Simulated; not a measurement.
Computed results, one entry a study.

```
! title: NbTe2 monolayer (2H): phonons and vibrational spectra
! method: DFT PBE, scalar-relativistic, plane waves, PAW
! program: unnamed code
! settings of one run: cutoff 420 eV, 20×20×1 k-mesh, 4×4×1 q-mesh, Methfessel-Paxton occupations, smearing width 0.15 eV
! cost: 2 runs, 16 min in all on 8 threads of Arm Neoverse V2, shared host (the runs of this entry)
! notes: Values taken over the cell’s volume include its vacuum. The program’s warnings: symmetry narrowed by fft grid and vibrations at or below zero. With no gap, or one that is small against the smearing, the frequencies hang on the k mesh and the smearing, most of all near Kohn anomalies. The phonon runs are without spin polarisation, although the cell has an odd electron count. In a sheet or slab the interpolated bending branch near Γ is rough, since the rotational sum rule isn’t imposed. Spin-orbit coupling is left out, which can matter for the heavy elements here. The starting cell was built on a prototype and not taken from a measurement. [rest of the remark cut]
! space group (within 0.01 Å): P-6m2
! area per atom: 3.94 Å²
! electronic character: no gap on this mesh
! highest optical mode at the zone centre (no LO-TO term): 241 cm⁻¹
! lowest optical zone-centre mode: 90.6 cm⁻¹
! lowest mode on the q mesh (acoustic modes at Γ apart): -79.3 cm⁻¹
! highest frequency on the path or at a solved wavevector: 241 cm⁻¹
! imaginary modes on the 4×4×1 q mesh: yes
CELL_PARAMETERS angstrom
3.69417 0.00000 0.00000
-1.84709 3.19925 0.00000
0.00000 0.00000 31.00000
ATOMIC_POSITIONS crystal
Nb 0.33333 0.66667 0.32258
Te 0.66667 0.33333 0.38197
Te 0.66667 0.33333 0.26319
```

[Logs are printed without paths, hosts, clocks, repeated set-up lines and the standing remarks that a program may print on its own settings, such as how far it seeks lower states.]

[Hosts, paths, dates, database ids (printed as entryN), source tags and the programs' standing remarks are cut or masked in the printed files.]
